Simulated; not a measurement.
# Mg on Al(111): change of the work function

Wanted: Δφ(θ) for Mg/Al(111), starting from the bridge site.

Program: an electronic-structure code. Level of theory: plane-wave DFT, r2SCAN, built-in PAW. Results are calculated unless marked as measured.

### 1. Starting point

The cell holds 4 atoms: 4 Al. Its edges and angles: a = 2.864 Å, b = 2.864 Å, c = 25.015 Å, α = 90.0°, β = 90.0°, γ = 60.0°. Vacuum lies along c.

### 2. The clean slab

The bare slab comes first, as the zero from which every change is counted. The two lowest layers are held at bulk places and the upper ones relax. The dipole correction removes the false field that a one-sided slab makes across the periodic vacuum, so each face gets a flat vacuum level of its own.

Contents of input.yaml:

```yaml
crystal:
  lattice:
    - [2.8637824638, 0.0, 0.0]
    - [1.4318912319, 2.4801083646, 0.0]
    - [0.0, 0.0, 25.0148057707]
  atoms:
    - { symbol: Al, position: [0.0, 0.0, 0.3597869231] }
    - { symbol: Al, position: [0.3333333333, 0.3333333333, 0.4532623077] }
    - { symbol: Al, position: [0.6666666667, 0.6666666667, 0.5467376923] }
    - { symbol: Al, position: [0.0, 0.0, 0.6402130769] }
kpoints:
  mp_grid: { grid: [12, 12, 1] }
hamiltonian:
  xc: r2scan
scf:
  occupations: { method: fermi_dirac, width: 0.1 }
  convergence: { dr2_threshold: 1.0e-08 }
efield:
  axis: 3
  dipole_correction: true
  ramp_position: 0.97
  ramp_width: 0.06
relax:
  f_tol: 0.02
  max_steps: 60
  constraints: [{ sites: [0, 1] }]
output:
  write_potential: true
  write_density: true
  volumetric_format: npy
```

Launch:

```sh
$ dft run input.yaml --threads 4 --pin off --max-ram 6144MiB --backend cpu --events-out ev --progress --plain --runs-dir out
```

Numbers of over 12 decimals in the logs are rounded to 6 here.

The log of the run:

```text
Engine: dft, aarch64-unknown-linux-gnu
Pseudopotentials: kind: paw
Pseudopotential: Al, paw, valence charge 3, recommended cutoff 500 eV (meta_gga), Al.paw
Functional definition: r2SCAN
  parameter k0 = 0.174
  parameter k1 = 0.065
  parameter a1 = 4.9479
  exchange = r2scan_x(k0 = k0, k1 = k1, a1 = a1)
  correlation = r2scan_c
Crystal: 4 atoms, lattice volume = 177.667 Å³
Basis set: ecut = 500 eV, 4483 PW (Γ), exchange–correlation on 96×96×768 points (64 copies of the dense FFT grid, shifted against one another)
Bands: 10, of which v1, the nominal top of the filled ones, is band 6 counted from 1 (5 counted from 0)
Symmetry: 6 space group operations
k-points: 19 of 144 (time reversal used)
Non-local potential: Al, projectors of the file, l = 0: 2, l = 1: 2, l = 2: 1
PAW form: soft (Blöchl's): semilocal exchange-correlation on the pseudo side does not see the compensation charge
PAW frozen core: Al, regenerated for the run's functional (the file was generated under x = pbe(κ = 0.804, μ = 0.219515), c = pbe(β = 0.066725))
PAW one-centre angular grid: Al, 302 points (default); XC on 160 Gauss nodes
Initial density: superposition of atomic densities (neutral atoms: chi_scale 0, normalization atom), corrected by the library's trained network
Initial wavefunctions: pseudopotential atomic-orbital guess
Functional: x = r2scan, c = r2scan; τ floored in thin density (d = 2e-4 eV/Å³)
SCF iter   1: F=—  HF=-2160.757557 eV  |F-HF|=—  |Δ(HF+E_count)|=         —  Δρ=2.43e-3  dr2=3.76e-2  dr2_τ=1.42e-2  ethr=1.77e-3  p=-0.000 e·Å  D=-6.57e-15 V/Å  ΔV_dip=0.00 eV  dr2_dipole=1.78e-7  V_vac-E_F(+/−)=3.93/3.93 eV  ⟨swp⟩=8.3  Hψ=1738  notcnv=0
efield: sawtooth ramp at fractional position 0.9700 (set: `efield.ramp_position`, or a place that a band, a saddle search or an elastic batch's reference lends), width 0.0600; the density the first Hamiltonian is built on has a dipole p = -0.000 e·Å; the dipole correction subtracts the counter field D = -6.57e-15 V/Å, which shifts the + side's vacuum level by +0.00 eV against the − side's; the planar-averaged density in the ramp window peaks in size at 7.3e-6 e/Å³
preconditioner: auto → LDOS  [metal: Δε(μ)=0.046 eV  Ē_g=6.888 eV  σ=0.100 eV  W_gap=0.11  n_scr=12 (ndim 8)  ℏωp=9.7 eV  f_vac=0.518  D(μ)=1.79/eV (n_scr^D=10)  β→1.0]
SCF iter   2: F=—  HF=-2160.783221 eV  |F-HF|=—  |Δ(HF+E_count)|=   2.57e-2  Δρ=7.70e-4  dr2=1.24e-3  dr2_τ=9.95e-6  ethr=3.13e-4  p=0.000 e·Å  D=1.10e-5 V/Å  ΔV_dip=-0.00 eV  dr2_dipole=2.10e-7  V_vac-E_F(+/−)=4.07/4.07 eV  ⟨swp⟩=3.2  Hψ=534  notcnv=0
SCF iter   3: F=—  HF=-2160.783422 eV  |F-HF|=—  |Δ(HF+E_count)|=   2.01e-4  Δρ=1.88e-4  dr2=1.68e-4  dr2_τ=6.93e-7  ethr=1.03e-5  p=-0.000 e·Å  D=-1.74e-6 V/Å  ΔV_dip=0.00 eV  dr2_dipole=1.09e-8  V_vac-E_F(+/−)=4.09/4.09 eV  ⟨swp⟩=2.6  Hψ=342  notcnv=0
SCF iter   4: F=—  HF=-2160.783432 eV  |F-HF|=—  |Δ(HF+E_count)|=   1.02e-5  Δρ=6.18e-5  dr2=1.07e-5  dr2_τ=5.51e-8  ethr=1.40e-6  p=0.000 e·Å  D=1.03e-6 V/Å  ΔV_dip=-0.00 eV  dr2_dipole=7.95e-17  V_vac-E_F(+/−)=4.09/4.09 eV  ⟨swp⟩=2.4  Hψ=296  notcnv=0
SCF iter   5: F=—  HF=-2160.783439 eV  |F-HF|=—  |Δ(HF+E_count)|=   6.54e-6  Δρ=1.56e-5  dr2=1.14e-6  dr2_τ=1.40e-9  ethr=8.94e-8  p=0.000 e·Å  D=7.20e-8 V/Å  ΔV_dip=-0.00 eV  dr2_dipole=2.53e-11  V_vac-E_F(+/−)=4.10/4.10 eV  ⟨swp⟩=2.4  Hψ=328  notcnv=0
SCF iter   6: F=—  HF=-2160.783444 eV  |F-HF|=—  |Δ(HF+E_count)|=   5.74e-6  Δρ=3.21e-6  dr2=4.18e-8  dr2_τ=1.41e-10  ethr=9.51e-9  p=-0.000 e·Å  D=-2.29e-8 V/Å  ΔV_dip=0.00 eV  dr2_dipole=2.47e-15  V_vac-E_F(+/−)=4.10/4.10 eV  ⟨swp⟩=2.6  Hψ=313  notcnv=0
SCF iter   7: F=-2160.783444 eV  HF=-2160.783444 eV  |F-HF|=7.02e-10  |Δ(HF+E_count)|=   2.74e-8  Δρ=5.51e-7  dr2=3.32e-9  dr2_τ=2.88e-12  ethr=8.33e-11  p=0.000 e·Å  D=8.33e-8 V/Å  ΔV_dip=-0.00 eV  dr2_dipole=6.98e-13  V_vac-E_F(+/−)=4.10/4.10 eV  ⟨swp⟩=9.6  Hψ=1298  notcnv=0
SCF 1 converged in 7 iterations: F = -2160.783444 eV  dr2 = 3.32e-9
  greatest PAW one-centre occupation: 0.453 electrons in one spin orbital (limit 2), on the Al atom at site 0 (counted from 0), in its partial waves of l = 0
relax step   1: F+E_penalty+E_count = -2160.78344438 eV  Δ(F+E_penalty+E_count) = +0.000e0 eV  max|allowed force component| = 1.273e-1 eV/Å  Δτ_max = 0.0000 Å  (7 SCF iters, accepted)
Initial density: handed on by an earlier stage of this run
Initial wavefunctions: those handed on with the density
iter 1 solved again at ethr=1.41e-3 eV; its pass at ethr=3.10e-3 eV (dr2=1.69e-1 eV) is discarded
SCF iter   1: F=—  HF=-2160.798181 eV  |F-HF|=—  |Δ(HF+E_count)|=         —  Δρ=3.18e-3  dr2=1.70e-1  dr2_τ=1.47e-3  ethr=1.41e-3  p=0.000 e·Å  D=8.83e-8 V/Å  ΔV_dip=-0.00 eV  dr2_dipole=1.34e-2  V_vac-E_F(+/−)=4.11/4.11 eV  ⟨swp⟩=1.2  Hψ=1529  notcnv=0
efield: sawtooth ramp at fractional position 0.9700 (set: `efield.ramp_position`, or a place that a band, a saddle search or an elastic batch's reference lends), width 0.0600; the density the first Hamiltonian is built on has a dipole p = 0.000 e·Å; the dipole correction subtracts the counter field D = 8.83e-8 V/Å, which shifts the + side's vacuum level by -0.00 eV against the − side's; the planar-averaged density in the ramp window peaks in size at 1.1e-7 e/Å³
preconditioner: auto → LDOS  [metal: Δε(μ)=0.085 eV  Ē_g=6.998 eV  σ=0.100 eV  W_gap=0.20  n_scr=12 (ndim 8)  ℏωp=9.7 eV  f_vac=0.526  D(μ)=1.63/eV (n_scr^D=10)  β→1.0]
SCF iter   2: F=—  HF=-2160.798043 eV  |F-HF|=—  |Δ(HF+E_count)|=   1.38e-4  Δρ=8.61e-4  dr2=3.05e-3  dr2_τ=4.23e-5  ethr=1.41e-3  p=0.003 e·Å  D=2.56e-3 V/Å  ΔV_dip=-0.06 eV  dr2_dipole=2.39e-4  V_vac-E_F(+/−)=3.99/4.05 eV  ⟨swp⟩=2.5  Hψ=281  notcnv=0
SCF iter   3: F=—  HF=-2160.798721 eV  |F-HF|=—  |Δ(HF+E_count)|=   6.78e-4  Δρ=1.86e-4  dr2=6.00e-4  dr2_τ=1.34e-6  ethr=2.55e-5  p=0.001 e·Å  D=5.26e-4 V/Å  ΔV_dip=-0.01 eV  dr2_dipole=2.20e-4  V_vac-E_F(+/−)=4.02/4.03 eV  ⟨swp⟩=2.3  Hψ=328  notcnv=0
SCF iter   4: F=—  HF=-2160.798765 eV  |F-HF|=—  |Δ(HF+E_count)|=   4.36e-5  Δρ=5.24e-5  dr2=2.89e-5  dr2_τ=3.71e-8  ethr=5.00e-6  p=-0.000 e·Å  D=-9.80e-6 V/Å  ΔV_dip=0.00 eV  dr2_dipole=1.74e-5  V_vac-E_F(+/−)=4.03/4.03 eV  ⟨swp⟩=1.5  Hψ=234  notcnv=0
SCF iter   5: F=—  HF=-2160.798775 eV  |F-HF|=—  |Δ(HF+E_count)|=   9.81e-6  Δρ=1.86e-5  dr2=2.19e-6  dr2_τ=6.82e-9  ethr=2.41e-7  p=-0.001 e·Å  D=-5.23e-4 V/Å  ΔV_dip=0.01 eV  dr2_dipole=7.50e-7  V_vac-E_F(+/−)=4.03/4.02 eV  ⟨swp⟩=2.7  Hψ=314  notcnv=0
[...]
SCF 2 converged in 8 iterations: F = -2160.798780 eV  dr2 = 6.50e-10
  greatest PAW one-centre occupation: 0.454 electrons in one spin orbital (limit 2), on the Al atom at site 3 (counted from 0), in its partial waves of l = 0
relax step   2: F+E_penalty+E_count = -2160.79877992 eV  Δ(F+E_penalty+E_count) = -1.534e-2 eV  max|allowed force component| = 6.267e-2 eV/Å  Δτ_max = 0.1769 Å  (8 SCF iters, accepted)
SCF iter   1: F=—  HF=-2160.799582 eV  |F-HF|=—  |Δ(HF+E_count)|=         —  Δρ=5.73e-4  dr2=5.32e-3  dr2_τ=5.00e-5  ethr=4.15e-4  p=-0.001 e·Å  D=-7.62e-4 V/Å  ΔV_dip=0.02 eV  dr2_dipole=3.21e-4  V_vac-E_F(+/−)=4.03/4.01 eV  ⟨swp⟩=2.6  Hψ=693  notcnv=0
efield: sawtooth ramp at fractional position 0.9700 (set: `efield.ramp_position`, or a place that a band, a saddle search or an elastic batch's reference lends), width 0.0600; the density the first Hamiltonian is built on has a dipole p = -0.001 e·Å; the dipole correction subtracts the counter field D = -7.62e-4 V/Å, which shifts the + side's vacuum level by +0.02 eV against the − side's; the planar-averaged density in the ramp window peaks in size at 7.7e-8 e/Å³
preconditioner: auto → LDOS  [metal: Δε(μ)=0.035 eV  Ē_g=6.948 eV  σ=0.100 eV  W_gap=0.09  n_scr=12 (ndim 8)  ℏωp=9.7 eV  f_vac=0.522  D(μ)=1.71/eV (n_scr^D=10)  β→1.0]
SCF iter   2: F=—  HF=-2160.799668 eV  |F-HF|=—  |Δ(HF+E_count)|=   8.67e-5  Δρ=1.46e-4  dr2=2.71e-4  dr2_τ=1.41e-6  ethr=4.44e-5  p=-0.001 e·Å  D=-8.40e-4 V/Å  ΔV_dip=0.02 eV  dr2_dipole=8.22e-5  V_vac-E_F(+/−)=4.04/4.02 eV  ⟨swp⟩=2.4  Hψ=428  notcnv=0
SCF iter   3: F=—  HF=-2160.799658 eV  |F-HF|=—  |Δ(HF+E_count)|=   1.04e-5  Δρ=4.84e-5  dr2=1.97e-5  dr2_τ=9.29e-8  ethr=2.26e-6  p=-0.001 e·Å  D=-7.03e-4 V/Å  ΔV_dip=0.02 eV  dr2_dipole=6.36e-7  V_vac-E_F(+/−)=4.04/4.03 eV  ⟨swp⟩=2.2  Hψ=288  notcnv=0
SCF iter   4: F=—  HF=-2160.799656 eV  |F-HF|=—  |Δ(HF+E_count)|=   1.90e-6  Δρ=8.86e-6  dr2=3.37e-7  dr2_τ=1.61e-9  ethr=1.64e-7  p=-0.001 e·Å  D=-7.05e-4 V/Å  ΔV_dip=0.02 eV  dr2_dipole=6.84e-9  V_vac-E_F(+/−)=4.04/4.03 eV  ⟨swp⟩=2.4  Hψ=276  notcnv=0
SCF iter   5: F=—  HF=-2160.799661 eV  |F-HF|=—  |Δ(HF+E_count)|=   4.78e-6  Δρ=3.17e-6  dr2=2.81e-8  dr2_τ=1.36e-10  ethr=2.81e-9  p=-0.001 e·Å  D=-6.85e-4 V/Å  ΔV_dip=0.02 eV  dr2_dipole=9.24e-10  V_vac-E_F(+/−)=4.04/4.03 eV  ⟨swp⟩=2.6  Hψ=355  notcnv=0
SCF iter   6: F=-2160.799661 eV  HF=-2160.799661 eV  |F-HF|=1.58e-9  |Δ(HF+E_count)|=   3.07e-8  Δρ=7.63e-7  dr2=3.97e-9  dr2_τ=8.64e-12  ethr=8.33e-11  p=-0.001 e·Å  D=-6.72e-4 V/Å  ΔV_dip=0.02 eV  dr2_dipole=3.93e-10  V_vac-E_F(+/−)=4.04/4.03 eV  ⟨swp⟩=9.6  Hψ=1299  notcnv=0
SCF 3 converged in 6 iterations: F = -2160.799661 eV  dr2 = 3.97e-9
relax step   3: F+E_penalty+E_count = -2160.79966097 eV  Δ(F+E_penalty+E_count) = -8.811e-4 eV  max|allowed force component| = 5.267e-3 eV/Å  Δτ_max = 0.0281 Å  (6 SCF iters, accepted)
NSCF: frozen V_eff on 19 k-points
the band table was solved once a step of the walk had ended and its energy, with any forces and stress, was formed, with the checks that follow a solve (2159 applications of the Hamiltonian). They found nothing against the state; the energy, forces and stress were not computed again (output.eigenvalues in the input reference)
iter 1 solved again at ethr=3.29e-11 eV; its pass at ethr=3.10e-3 eV (dr2=3.95e-9 eV) is discarded
SCF iter   1: F=—  HF=-2160.799661 eV  |F-HF|=—  |Δ(HF+E_count)|=         —  Δρ=7.63e-7  dr2=3.98e-9  dr2_τ=8.64e-12  ethr=3.29e-11  p=-0.001 e·Å  D=-6.72e-4 V/Å  ΔV_dip=0.02 eV  dr2_dipole=3.93e-10  V_vac-E_F(+/−)=4.04/4.03 eV  ⟨swp⟩=1.0  Hψ=1911  notcnv=0
efield: sawtooth ramp at fractional position 0.9700 (kept from the solve that this one continues, or follows in the run), width 0.0600; the density the first Hamiltonian is built on has a dipole p = -0.001 e·Å; the dipole correction subtracts the counter field D = -6.72e-4 V/Å, which shifts the + side's vacuum level by +0.02 eV against the − side's; the planar-averaged density in the ramp window peaks in size at 7.6e-8 e/Å³
preconditioner: auto → LDOS  [metal: Δε(μ)=0.072 eV  Ē_g=6.940 eV  σ=0.100 eV  W_gap=0.17  n_scr=12 (ndim 8)  ℏωp=9.7 eV  f_vac=0.522  D(μ)=1.71/eV (n_scr^D=10)  β→1.0]
SCF iter   2: F=-2160.799661 eV  HF=-2160.799661 eV  |F-HF|=1.28e-10  |Δ(HF+E_count)|=  8.88e-10  Δρ=3.41e-7  dr2=6.71e-10  dr2_τ=2.73e-12  ethr=3.29e-11  p=-0.001 e·Å  D=-6.69e-4 V/Å  ΔV_dip=0.02 eV  dr2_dipole=3.45e-13  V_vac-E_F(+/−)=4.04/4.03 eV  ⟨swp⟩=8.6  Hψ=1148  notcnv=0
SCF 4 converged in 2 iterations: F = -2160.799661 eV  dr2 = 6.71e-10
NSCF: frozen V_eff on 19 k-points
the band table was solved once a step of the walk had ended and its energy, with any forces and stress, was formed, with the checks that follow a solve (1973 applications of the Hamiltonian). They found nothing against the state; the energy, forces and stress were not computed again (output.eigenvalues in the input reference)
WARN: The input density's exchange-correlation potential varies sharply where the density is thin. Do not read a vacuum level from v_tot or v_xc, or from such a field of the output density. On a cell that repeats whose density bears no net charge and no dipole along the vacuum's axis use v_es (v_loc + v_h of the components); under efield.dipole_correction with no amplitude use v_es + v_field, which holds any external [...]
SCF converged after 2 iterations
Free energy (F): -2160.799661 eV
Harris-Foulkes:  -2160.799661 eV  (|F-HF|=1.28e-10)
Internal energy: -2160.743555 eV  (E = F + TS)
E sigma→0 (E₀):  -2160.771608 eV
Entropy (-TS):   -0.056106 eV (-14.026 meV/atom)
Fermi energy:    0.473647 eV
Dipole field:    D = -0.000668 V/Å  (p = -0.000656 e·Å, saw-weighted, corrected)
Work function:   Φ+ = 4.0433 eV   Φ− = 4.0266 eV
Levels:          The Fermi level and band energies are counted from a zero that moves with the ramp; work functions are not
--- Per-component energies (eV) ---
  E_band       = -48.143854
  E_kinetic    = 88.915687
  E_local      = -3058.559795  (includes V_loc(G=0)·N_el)
  E_nonlocal   = 38.795538
  E_hartree    = 1506.439406
  E_xc         = -144.688536
  E_vxc        = -121.574114  (∫ρ·V_xc dr)
  E_paw        = -1892.213138  (= ΣΔE_a)
  E_vpaw       = -13.438027  (= ΣTr[D̂ρ^β])
  E_aug_tail   = -0.000003  (compensation charges beyond the density's cutoff)
  E_vtau       = 4.837983  (kinetic-family band-sum trace: ∫τ·v_τ [+ j·A + Jᵃ·Aᵃ] dr)
  E_efield     = 0.000000  (sawtooth field / dipole correction)
  E_vefield    = -0.000487  (∫n·V_field dr)
  E_ewald      = 1300.807718
  E_core_change = -0.240432  (= ΣΔE_core)
  E_smearing   = -0.056106  (= −TS)
  E_closure    = 0.000000  (closes the sum)
  Σ components = -2160.799661   (vs F -2160.799661, Δ=0.00e0)
--- Forces (eV/Å), atoms counted from 1 ---
  atom   1  Al    -0.00000000     0.00000000     0.16161129
  atom   2  Al     0.00000000     0.00000000    -0.15862976
  atom   3  Al     0.00000000    -0.00000000    -0.00523634
  atom   4  Al     0.00000000    -0.00000000     0.00225293
  max |Σ_I F_I| component: 1.88e-6 eV/Å
--- Band table (eV; the first three rows and the last of 19) ---
  k-point 0: bands = ["-11.1144", "-9.8979", "-8.1596", "-5.6198", "-3.1661", "0.1144", "2.8731", "4.3303", "4.5927", "5.6829"]
  k-point 1: bands = ["-10.9374", "-9.7218", "-7.9849", "-5.4459", "-2.9983", "0.2788", "3.0337", "4.4960", "4.7603", "5.8448"]
  k-point 2: bands = ["-10.4078", "-9.1947", "-7.4625", "-4.9266", "-2.4955", "0.7625", "3.4854", "4.9611", "5.2469", "5.8829"]
  k-point 18: bands = ["-2.9686", "-2.8460", "-2.8251", "-1.8670", "-1.8085", "-1.5817", "-0.2779", "-0.2726", "1.0011", "2.6945"]
--- Relaxed structure (3 steps of the walk, 3 accepted, 0 SCFs on fresh bases) ---
  F+E_penalty+E_count = -2160.79966097 eV   max|allowed force component| = 5.267e-3 eV/Å
  atoms:
    - { symbol: Al, position: [0.0, 0.0, 0.3597869231] }
    - { symbol: Al, position: [0.333333, 0.333333, 0.453262] }
    - { symbol: Al, position: [0.666667, 0.666667, 0.542957] }
    - { symbol: Al, position: [0, 0, 0.634264] }
```

The job ended after 35 s (4 threads of Arm Neoverse N1, shared host; peak memory 0.8 GiB; 82 s of CPU time).

The steps of the relaxation:

```tsv
step	energy less that of the first step (eV)	largest force component (eV/Å)
1	0.0000	0.1273
2	-0.0153	0.0627
3	-0.0162	0.0053
```

The run keeps the 6 symmetry operations that it works with, so distortions that break them were not tested.

The atoms that moved most (Å):

```tsv
atom	dx	dy	dz	length
Al4	0.000	0.000	-0.149	0.149
Al3	0.000	0.000	-0.095	0.095
```

Final coordinates:

```cif
data_structure
_symmetry_space_group_name_H-M 'P 1'
_symmetry_Int_Tables_number 1
_cell_length_a 2.8638
_cell_length_b 2.8638
_cell_length_c 25.0148
_cell_angle_alpha 90.000
_cell_angle_beta 90.000
_cell_angle_gamma 60.000
_cell_volume 177.67
loop_
_atom_site_label
_atom_site_type_symbol
_atom_site_fract_x
_atom_site_fract_y
_atom_site_fract_z
_atom_site_occupancy
Al1 Al 0.00000 0.00000 0.35979 1
Al2 Al 0.33333 0.33333 0.45326 1
Al3 Al 0.66667 0.66667 0.54296 1
Al4 Al 0.00000 0.00000 0.63426 1
```

Numbers from this step:

```
energy at zero smearing   : -2160.7716 eV
work function, upper face : 4.043 eV
dipole along the normal   : -6.56e-4 e·Å
```

Running mean over 2.338 Å of the planar mean; the ramp of the sawtooth is left out. Electron's electrostatic potential energy less the Fermi level against z:

```tsv
z (Å)	electron's electrostatic potential energy less the Fermi level (eV)
3.0	4.03
3.5	4.03
4.0	4.03
4.5	4.02
5.0	4.02
5.5	4.00
6.0	3.94
6.5	3.70
7.0	2.92
7.5	0.992
8.0	-1.39
8.5	-3.51
9.0	-4.44
9.5	-4.58
10.0	-4.60
10.5	-4.63
11.0	-4.65
11.5	-4.74
12.0	-4.98
12.5	-5.02
13.0	-4.95
13.5	-4.74
14.0	-4.78
14.5	-4.85
15.0	-4.81
15.5	-4.69
16.0	-4.33
16.5	-3.02
17.0	-0.744
17.5	1.61
18.0	3.25
18.5	3.81
19.0	3.98
19.5	4.03
20.0	4.04
20.5	4.04
21.0	4.04
21.5	4.04
22.0	4.04
```

The relaxation took 3 steps and lowered the energy by 0.016 eV; the largest force on the free atoms ends at 0.0053 eV/Å.

The work function of the upper face is 4.04 eV.

(Continued in part 2 of 5.)

[Logs are printed without paths, hosts, clocks, repeated set-up lines and the standing remarks that a program may print on its own settings, such as how far it seeks lower states.]

[Hosts, paths, dates, database ids (printed as entryN), source tags and the programs' standing remarks are cut or masked in the printed files.]

[Maps of the electrostatic potential energy from the program leave out the sawtooth potential of an applied field or a dipole correction, so their vacuum need not be flat; planar profiles and work functions include it.]
